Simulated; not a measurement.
# Stretching the linear Ga chain

Wanted: energy, moment and open channels of the linear Ga chain from 12 % compression to 30 % stretch.

Calculated with an electronic-structure code; DFT PBE, plane waves, PAW; relaxation of a chain's period, in the first sound run; inputs show where later runs differ.

### 1. Starting point

The cell holds 1 atom: 1 Ga. Its edges and angles: a = 7.500 Å, b = 7.500 Å, c = 2.269 Å, α = 90.0°, β = 90.0°, γ = 90.0°. Vacuum lies along a and b. The structure's axis is c.

### 2. Relaxing the period

Band widths follow the bond lengths, so the chain is relaxed first. The atoms and the third cell vector are free; the box across stays fixed as vacuum. Moments are seeded so that a magnetic state can form if it lies lower. A Fermi-Dirac smearing is set since the result may be a metal. The pressure printed is a third of the stress's trace over the whole box, vacuum included; only the stress along the axis is relaxed.

input.yaml

```yaml
crystal:
  lattice:
    - [7.5, 0.0, 0.0]
    - [0.0, 7.5, 0.0]
    - [0.0, 0.0, 2.2692]
  atoms:
    - { symbol: Ga, position: [0.5, 0.5, 0.0], spin: 0.5 }
magnetization:
  spin_polarized: true
kpoints:
  mp_grid: { grid: [1, 1, 36] }
scf:
  occupations: { method: fermi_dirac, width: 0.05 }
hamiltonian:
  xc: pbe
relax:
  cell: { fix: [a, b, alpha, beta, gamma] }
  max_steps: 60
```

On the command line:

```
$ dft run input.yaml --threads 4 --pin off --max-ram 8192MiB --backend cpu --events-out ev --progress --plain --runs-dir out
```

Numbers of over 12 decimals in the logs are rounded to 6 here.

Log:

```text
Engine: dft, aarch64-unknown-linux-gnu
Pseudopotentials: kind: paw
Pseudopotential: Ga, paw, valence charge 13, recommended cutoff 420 eV (normal), Ga.paw
Functional definition: PBE
  parameter kappa = 0.804
  parameter beta = 0.066725
  exchange = pbe_x(kappa = kappa, mu = beta*pi^2/3)
  correlation = pbe_c(beta = beta)
Crystal: 1 atoms, lattice volume = 127.643 Å³
Basis set: ecut = 420 eV, 2511 PW (Γ), exchange–correlation on 108×108×32 points (8 copies of the dense FFT grid, shifted against one another)
Bands: 11, of which v1, the nominal top of the filled ones, is band 7 counted from 1 (6 counted from 0)
Symmetry: 16 space group operations
Space group: P4/mmm (ITA 123), of the structure as read, at distance tolerance 5.0e-5 Å
Magnetic group: BNS 123.339 (UNI 999), of the structure as read, at distance tolerance 5.0e-5 Å
k-points: 19 of 36
Non-local potential: Ga, projectors of the file, l = 0: 2, l = 1: 2, l = 2: 3, l = 3: 1
PAW form: soft (Blöchl's): semilocal exchange-correlation on the pseudo side does not see the compensation charge
PAW one-centre angular grid: Ga, 590 points (default); XC on 64 Gauss nodes
Initial density: superposition of atomic densities (neutral atoms: chi_scale 0, normalization atom)
Starting moments: Σ|m| = 0.5 μB on 1 of 1 site
Initial wavefunctions: pseudopotential atomic-orbital guess
Functional: x = pbe(κ = 0.804, μ = 0.219515), c = pbe(β = 0.066725)
iter 1 solved again at ethr=2.26e-3 eV; its pass at ethr=3.10e-3 eV (dr2=2.94e-1 eV) is discarded
SCF iter   1: F=—  HF=-3781.716980 eV  |F-HF|=—  |Δ(HF+E_count)|=         —  Δρ=2.24e-2 (↑2.24e-2 ↓2.13e-2)  dr2=2.97e-1  dr2_m=4.98e-1  M=0.063 μB ∫|m|=0.063 μB  β_m=0.30  ethr=2.26e-3  ⟨swp⟩=1.0  Hψ=3324  notcnv=0
preconditioner: auto → LDOS  [metal: Δε(μ)=0.090 eV  Ē_g=17.417 eV  σ=0.050 eV  W_gap=0.42  n_scr=12 (ndim 8)  ℏωp=11.9 eV  f_vac=0.641  D(μ)=1.11/eV (n_scr^D=8)]
spin=Collinear: LDOS preconditioning applied to the charge; magnetization (m = ρ↑ − ρ↓) channel mixes plain (no charge-response kernel on spin).
SCF iter   2: F=—  HF=-3781.688644 eV  |F-HF|=—  |Δ(HF+E_count)|=   2.83e-2  Δρ=1.57e-2 (↑1.52e-2 ↓1.57e-2)  dr2=1.58e-1  dr2_m=2.49e-1  M=0.049 μB ∫|m|=0.049 μB  β_m=0.30  ethr=2.26e-3  ⟨swp⟩=1.9  Hψ=511  notcnv=0
preconditioner: auto → none  [insulator: Δε(μ)=0.114 eV  Ē_g=17.500 eV  σ=0.050 eV  W_gap=0.51  n_scr=12 (ndim 8)  ℏωp=11.9 eV  f_vac=0.646  D(μ)=1.01/eV (n_scr^D=8)  ε∞_Penn≈1.5]
SCF iter   3: F=—  HF=-3781.648552 eV  |F-HF|=—  |Δ(HF+E_count)|=   4.01e-2  Δρ=1.09e-2 (↑9.82e-3 ↓1.09e-2)  dr2=5.43e-3  dr2_m=1.24e-1  M=0.038 μB ∫|m|=0.038 μB  β_m=0.30  ethr=1.21e-3  ⟨swp⟩=2.1  Hψ=687  notcnv=0
SCF iter   4: F=—  HF=-3781.659190 eV  |F-HF|=—  |Δ(HF+E_count)|=   1.06e-2  Δρ=7.36e-3 (↑7.28e-3 ↓7.36e-3)  dr2=1.42e-3  dr2_m=6.20e-2  M=0.031 μB ∫|m|=0.031 μB  β_m=0.30  ethr=4.18e-5  ⟨swp⟩=2.3  Hψ=914  notcnv=0
SCF iter   5: F=—  HF=-3781.664716 eV  |F-HF|=—  |Δ(HF+E_count)|=   5.53e-3  Δρ=5.16e-3 (↑5.13e-3 ↓5.16e-3)  dr2=4.16e-5  dr2_m=3.10e-2  M=0.025 μB ∫|m|=0.025 μB  β_m=0.30  ethr=1.09e-5  ⟨swp⟩=2.5  Hψ=735  notcnv=0
SCF iter   6: F=—  HF=-3781.666261 eV  |F-HF|=—  |Δ(HF+E_count)|=   1.54e-3  Δρ=3.66e-3 (↑3.61e-3 ↓3.66e-3)  dr2=6.04e-6  dr2_m=1.55e-2  M=0.020 μB ∫|m|=0.020 μB  β_m=0.30  ethr=3.20e-7  ⟨swp⟩=2.2  Hψ=792  notcnv=0
SCF iter   7: F=—  HF=-3781.667042 eV  |F-HF|=—  |Δ(HF+E_count)|=   7.81e-4  Δρ=2.57e-3 (↑2.57e-3 ↓2.57e-3)  dr2=8.40e-8  dr2_m=7.73e-3  M=0.017 μB ∫|m|=0.017 μB  β_m=0.30  ethr=4.65e-8  ⟨swp⟩=2.0  Hψ=670  notcnv=0
Mixer restart at iter 7: flushing history
spin-set hold released at iteration 7 (site moments contracting): the magnetisation degrees of freedom join the quasi-Newton model from the next iteration; the mixer history was flushed
SCF iter   8: F=—  HF=-3781.667452 eV  |F-HF|=—  |Δ(HF+E_count)|=   4.10e-4  Δρ=1.82e-3 (↑1.82e-3 ↓1.82e-3)  dr2=3.40e-8  dr2_m=3.86e-3  M=0.014 μB ∫|m|=0.014 μB  β_m=0.65  ethr=6.46e-10  ⟨swp⟩=3.1  Hψ=832  notcnv=0
SCF iter   9: F=—  HF=-3781.667929 eV  |F-HF|=—  |Δ(HF+E_count)|=   4.78e-4  Δρ=4.43e-5 (↑4.43e-5 ↓4.40e-5)  dr2=9.91e-10  dr2_m=2.28e-6  M=0.004 μB ∫|m|=0.005 μB  β_m=0.82  ethr=2.62e-10  ⟨swp⟩=3.3  Hψ=955  notcnv=0
SCF iter  10: F=—  HF=-3781.667944 eV  |F-HF|=—  |Δ(HF+E_count)|=   1.42e-5  Δρ=2.43e-5 (↑2.39e-5 ↓2.43e-5)  dr2=2.09e-9  dr2_m=6.81e-7  M=0.002 μB ∫|m|=0.003 μB  β_m=0.91  ethr=7.62e-12  ⟨swp⟩=4.9  Hψ=1380  notcnv=0
SCF iter  11: F=—  HF=-3781.667948 eV  |F-HF|=—  |Δ(HF+E_count)|=   4.61e-6  Δρ=7.17e-6 (↑7.17e-6 ↓6.07e-6)  dr2=1.87e-8  dr2_m=4.45e-8  M=0.001 μB ∫|m|=0.001 μB  β_m=0.96  ethr=7.62e-12  ⟨swp⟩=4.9  Hψ=1374  notcnv=0
SCF iter  12: F=—  HF=-3781.667948 eV  |F-HF|=—  |Δ(HF+E_count)|=   3.40e-7  Δρ=5.01e-6 (↑4.16e-6 ↓5.01e-6)  dr2=5.59e-8  dr2_m=3.29e-9  M=0.000 μB ∫|m|=0.000 μB  β_m=0.72  ethr=7.62e-12  ⟨swp⟩=4.1  Hψ=1305  notcnv=0
SCF iter  13: F=—  HF=-3781.667948 eV  |F-HF|=—  |Δ(HF+E_count)|=   3.52e-8  Δρ=1.15e-7 (↑1.12e-7 ↓1.15e-7)  dr2=1.24e-13  dr2_m=1.50e-11  M=-0.000 μB ∫|m|=0.000 μB  β_m=0.86  ethr=7.62e-12  ⟨swp⟩=3.9  Hψ=1160  notcnv=0
SCF iter  14: F=-3781.667948 eV  HF=-3781.667948 eV  |F-HF|=3.64e-12  |Δ(HF+E_count)|=  4.37e-11  Δρ=3.22e-8 (↑3.21e-8 ↓3.22e-8)  dr2=2.62e-15  dr2_m=1.21e-12  M=-0.000 μB ∫|m|=0.000 μB  ethr=1.00e-12  ⟨swp⟩=2.0  Hψ=812  notcnv=0
WARN: the starting moments were not kept: the SCF closed with an absolute magnetisation of 1.4e-6 μB, where they sum to 0.5 μB in size (1 site). That is at most 0.1 of that sum. Measured as dr2_m measures the in/out step, that magnetisation stands 1.7e-13 eV from none, at or under the dr2_threshold of 1.0e-7 eV: it is no larger than a step whose dr2_m would equal this threshold. The system may hold no moment; this SC [...]
SCF 1 converged in 14 iterations: F = -3781.667948 eV  dr2 = 2.62e-15
  greatest PAW one-centre occupation: 0.995 electrons in one spin orbital (limit 2), on the Ga atom at site 0 (counted from 0), in its partial waves of l = 2
relax step   1: F+E_penalty+E_count = -3781.66794845 eV  Δ(F+E_penalty+E_count) = +0.000e0 eV  max|allowed force component| = 0.000e0 eV/Å  Δτ_max = 0.0000 Å  P = +0.323 GPa  Ω = 127.643 Å³  fix = [a, b, alpha, beta, gamma]  reactions: a +0.197, b +0.197 GPa  (14 SCF iters, dr2 threshold 1.00e-7 eV, accepted)
Crystal: 1 atoms, lattice volume = 128.224 Å³
Initial density: handed on by an earlier stage of this run
Starting moments: Σ|m| = 0.5 μB on 1 of 1 site; this step starts from the density that it was given
Initial wavefunctions: those handed on with the density
[...]
iter 4 did not close the SCF: its close was put off for a magnetic moment that had not settled (scf_convergence_deferred on its scf_iter line)
SCF iter   4: F=-3781.669894 eV  HF=-3781.669894 eV  |F-HF|=1.54e-8  |Δ(HF+E_count)|=   1.51e-7  Δρ=4.88e-6 (↑4.27e-6 ↓4.88e-6)  dr2=1.14e-8  dr2_m=1.66e-8  M=-0.000 μB ∫|m|=0.000 μB  β_m=0.53  ethr=7.69e-10  ⟨swp⟩=4.0  Hψ=1326  notcnv=0
iter 5 did not close the SCF: its close was put off for a magnetic moment that had not settled (scf_convergence_deferred on its scf_iter line)
SCF iter   5: F=-3781.669894 eV  HF=-3781.669894 eV  |F-HF|=3.68e-10  |Δ(HF+E_count)|=   4.64e-9  Δρ=1.32e-6 (↑1.27e-6 ↓1.32e-6)  dr2=1.43e-9  dr2_m=1.10e-9  M=-0.000 μB ∫|m|=0.000 μB  β_m=0.75  ethr=8.81e-11  ⟨swp⟩=1.5  Hψ=1240  notcnv=0
iter 6 did not close the SCF: its close was put off for a magnetic moment that had not settled (scf_convergence_deferred on its scf_iter line)
SCF iter   6: F=-3781.669894 eV  HF=-3781.669894 eV  |F-HF|=1.82e-12  |Δ(HF+E_count)|=   1.50e-9  Δρ=2.28e-7 (↑1.72e-7 ↓2.28e-7)  dr2=1.83e-11  dr2_m=4.02e-11  M=-0.000 μB ∫|m|=0.000 μB  β_m=0.88  ethr=1.10e-11  ⟨swp⟩=1.1  Hψ=1226  notcnv=0
SCF iter   7: F=-3781.669894 eV  HF=-3781.669894 eV  |F-HF|=2.77e-11  |Δ(HF+E_count)|=  1.32e-10  Δρ=7.49e-8 (↑7.40e-8 ↓7.49e-8)  dr2=1.81e-13  dr2_m=6.51e-12  M=-0.000 μB ∫|m|=0.000 μB  ethr=1.00e-12  ⟨swp⟩=1.0  Hψ=1224  notcnv=0
the starting moments were not kept: the SCF closed with an absolute magnetisation of 8.5e-6 μB, where they sum to 0.5 μB in size (1 site). That is at most 0.1 of that sum. Measured as dr2_m measures the in/out step, that magnetisation stands 5.6e-12 eV from none, at or under the dr2_threshold of 1.0e-7 eV: it is no larger than a step whose dr2_m would equal this threshold.
SCF 3 converged in 7 iterations: F = -3781.669894 eV  dr2 = 1.81e-13
relax step   3: F+E_penalty+E_count = -3781.66989449 eV  Δ(F+E_penalty+E_count) = -4.418e-4 eV  max|allowed force component| = 0.000e0 eV/Å  Δτ_max = 0.0000 Å  P = +0.142 GPa  Ω = 128.728 Å³  energy of the carried Pulay correction = -3.188e-5 eV  fix = [a, b, alpha, beta, gamma]  reactions: a +0.198, b +0.198 GPa  (7 SCF iters, dr2 threshold 1.00e-7 eV, accepted)
Initial wavefunctions: pseudopotential atomic-orbital guess (no wavefunctions were taken with the density)
iter 1 solved again at ethr=4.13e-7 eV; its pass at ethr=3.10e-3 eV (dr2=5.36e-5 eV) is discarded
SCF iter   1: F=—  HF=-3781.667782 eV  |F-HF|=—  |Δ(HF+E_count)|=         —  Δρ=5.84e-5 (↑5.84e-5 ↓5.84e-5)  dr2=4.42e-7  dr2_m=6.73e-12  M=-0.000 μB ∫|m|=0.000 μB  β_m=0.30  ethr=4.13e-7  ⟨swp⟩=2.7  Hψ=3676  notcnv=0
preconditioner: auto → none  [insulator: Δε(μ)=0.220 eV  Ē_g=17.253 eV  σ=0.050 eV  W_gap=0.80  n_scr=12 (ndim 8)  ℏωp=11.8 eV  f_vac=0.666  D(μ)=0.84/eV (n_scr^D=4)  ε∞_Penn≈1.5]
SCF iter   2: F=—  HF=-3781.668697 eV  |F-HF|=—  |Δ(HF+E_count)|=   9.15e-4  Δρ=4.09e-5 (↑4.09e-5 ↓4.09e-5)  dr2=1.92e-7  dr2_m=4.60e-12  M=-0.000 μB ∫|m|=0.000 μB  β_m=0.50  ethr=3.40e-9  ⟨swp⟩=2.9  Hψ=646  notcnv=0
SCF iter   3: F=—  HF=-3781.669802 eV  |F-HF|=—  |Δ(HF+E_count)|=   1.11e-3  Δρ=1.23e-5 (↑1.23e-5 ↓1.23e-5)  dr2=2.60e-8  dr2_m=1.79e-12  M=-0.000 μB ∫|m|=0.000 μB  β_m=0.52  ethr=1.47e-9  ⟨swp⟩=2.4  Hψ=631  notcnv=0
SCF iter   4: F=—  HF=-3781.669915 eV  |F-HF|=—  |Δ(HF+E_count)|=   1.13e-4  Δρ=2.02e-6 (↑2.02e-6 ↓2.02e-6)  dr2=2.30e-9  dr2_m=6.54e-13  M=-0.000 μB ∫|m|=0.000 μB  β_m=0.55  ethr=2.00e-10  ⟨swp⟩=2.3  Hψ=700  notcnv=0
SCF iter   5: F=—  HF=-3781.669916 eV  |F-HF|=—  |Δ(HF+E_count)|=   7.05e-7  Δρ=4.24e-7 (↑4.23e-7 ↓4.24e-7)  dr2=1.72e-10  dr2_m=3.05e-13  M=-0.000 μB ∫|m|=0.000 μB  β_m=0.57  ethr=1.77e-11  ⟨swp⟩=2.9  Hψ=736  notcnv=0
SCF iter   6: F=—  HF=-3781.669934 eV  |F-HF|=—  |Δ(HF+E_count)|=   1.77e-5  Δρ=2.13e-7 (↑2.05e-7 ↓2.13e-7)  dr2=3.73e-10  dr2_m=1.28e-13  M=-0.000 μB ∫|m|=0.000 μB  β_m=0.57  ethr=1.32e-12  ⟨swp⟩=3.4  Hψ=826  notcnv=0
SCF iter   7: F=—  HF=-3781.669934 eV  |F-HF|=—  |Δ(HF+E_count)|=   2.33e-9  Δρ=1.56e-7 (↑1.49e-7 ↓1.56e-7)  dr2=2.09e-10  dr2_m=9.18e-14  M=-0.000 μB ∫|m|=0.000 μB  β_m=0.78  ethr=1.32e-12  ⟨swp⟩=1.3  Hψ=442  notcnv=0
SCF iter   8: F=-3781.669934 eV  HF=-3781.669934 eV  |F-HF|=1.82e-11  |Δ(HF+E_count)|=   3.24e-9  Δρ=1.06e-8 (↑7.32e-9 ↓1.06e-8)  dr2=1.44e-12  dr2_m=1.07e-14  M=-0.000 μB ∫|m|=0.000 μB  ethr=1.00e-12  ⟨swp⟩=4.0  Hψ=1617  notcnv=0
the starting moments were not kept: the SCF closed with an absolute magnetisation of 3.5e-7 μB, where they sum to 0.5 μB in size (1 site). That is at most 0.1 of that sum. Measured as dr2_m measures the in/out step, that magnetisation stands 9.6e-15 eV from none, at or under the dr2_threshold of 1.0e-11 eV: it is no larger than a step whose dr2_m would equal this threshold.
SCF 4 converged in 8 iterations: F = -3781.669934 eV  dr2 = 1.44e-12
relax step   4: F+E_penalty+E_count = -3781.66993365 eV  Δ(F+E_penalty+E_count) = -3.916e-5 eV  max|allowed force component| = 0.000e0 eV/Å  Δτ_max = 0.0000 Å  P = +0.142 GPa  Ω = 128.728 Å³  fix = [a, b, alpha, beta, gamma]  reactions: a +0.197, b +0.197 GPa  stress off target by 3.04e-2 GPa on what of the cell is left free  SCF on the basis re-selected at this cell (its energy is not comparable with the rows above)  (8 SCF iters)
basis re-selected at this cell: Δ(F+E_penalty+E_count) = -3.916e-5 eV, ΔP = -0.000 GPa vs the last step (what re-selecting the basis moved, of the pressure what is left beyond the Pulay correction that the steps carried, after the strain that the cell walked since its last selection, with what the two solves' SCF thresholds leave and, on support functions, any second-order correction that the steps lacked; it is no measure of the basis error at this ecutwfc). This SCF's stress stands 3.04e-2 GPa from its target on what of the cell is left free (relax.cell.stress_tol is 5.00e-2 GPa) and its largest allowed force component is 0.00e0 eV/Å (relax.f_tol is 1.00e-2 eV/Å): [rest of the remark cut]
SCF converged after 8 iterations
Magnetization: -0.0000 μB (6.5000 up, 6.5000 down)
Absolute magnetization: 0.0000 μB (∫|ρ↑−ρ↓|, with the PAW one-centre terms)
Spin contamination: 0.0000 ħ² per cell (⟨S²⟩ above its minimum at these occupations)
Per-site moments (μB) at R_I (Å): [(-4.379454253534368e-8, 0.944008)]
Free energy (F): -3781.669934 eV
Harris-Foulkes:  -3781.669934 eV  (|F-HF|=1.82e-11)
Internal energy: -3781.662109 eV  (E = F + TS)
E sigma→0 (E₀):  -3781.666021 eV
Entropy (-TS):   -0.007825 eV (-7.825 meV/atom)
Fermi energy:    -2.090901 eV
--- Per-component energies (eV) ---
  E_band       = -190.930837
  E_kinetic    = 114.074010
  E_local      = -3753.791549  (includes V_loc(G=0)·N_el)
  E_nonlocal   = 421.675938
  E_hartree    = 1744.200007
  E_xc         = -67.952488
  E_vxc        = -56.160118  (∫ρ·V_xc dr)
  E_paw        = -1985.232154  (= ΣΔE_a)
  E_vpaw       = -405.129080  (= ΣTr[D̂ρ^β])
  E_aug_tail   = -0.000117  (compensation charges beyond the density's cutoff)
  E_ewald      = -254.635756
  E_smearing   = -0.007825  (= −TS)
  E_closure    = 0.000000  (closes the sum)
  Σ components = -3781.669934   (vs F -3781.669934, Δ=0.00e0)
--- Forces (eV/Å), atoms counted from 1 ---
  atom   1  Ga     0.00000000    -0.00000000     0.00000000
  max |Σ_I F_I| component: 5.68e-29 eV/Å
--- Stress (GPa, compression-positive) ---
        0.197408       0.000000       0.000000
        0.000000       0.197408       0.000000
        0.000000       0.000000       0.030381
  P = ⅓ Tr σ = 0.1417 GPa (1.417 kbar)
--- Relaxed structure (3 steps of the walk, 3 accepted, 1 SCFs on fresh bases) ---
  F+E_penalty+E_count = -3781.66993365 eV   max|allowed force component| = 0.000e0 eV/Å   (the final SCF, on the basis selected at the relaxed cell)
  cell:  # Å, volume = 128.7284 Å³
    - [7.5, 0.0, 0.0]
    - [0.0, 7.5, 0.0]
    - [0.0, 0.0, 2.288504]
  atoms:
    - { symbol: Ga, position: [0.5, 0.5, 0.0] }
```

The job ended after 5.5 s (4 threads of Arm Neoverse V1, shared host; peak memory 0.39 GiB; 19 s of CPU time).

Relaxation path:

```
step  energy less that of the first step (eV)  largest force component (eV/Å)  pressure (GPa)  volume (Å³)
   1                                   0.0000                          0.0000            0.32       127.64
   2                                  -0.0015                          0.0000            0.22       128.22
   3                                  -0.0019                          0.0000            0.14       128.73
  4*                                  -0.0020                          0.0000            0.14       128.73
```

Relaxation steps marked * repeat the geometry before them on a plane-wave basis chosen anew for their cell, so energy and pressure can jump there.

```
cell as run  before  after  change
      c (Å)   2.269  2.289  +0.9 %
```

The relaxed structure:

```xyz
1
Lattice="7.5000 0.0000 0.0000 0.0000 7.5000 0.0000 0.0000 0.0000 2.2885" Properties=species:S:1:pos:R:3
Ga    3.7500    3.7500    0.0000
```

Numbers from this step:

```yaml
energy_at_zero_smearing: -3781.6660 eV
cell_length_along_the_wire: 2.289 Å
```

The cell's length comes to 2.289 Å with no moment.

[end of part 1 of 3]

[Logs are printed without paths, hosts, clocks, repeated set-up lines and the standing remarks that a program may print on its own settings, such as how far it seeks lower states.]

[Hosts, paths, dates, database ids (printed as entryN), source tags and the programs' standing remarks are cut or masked in the printed files.]
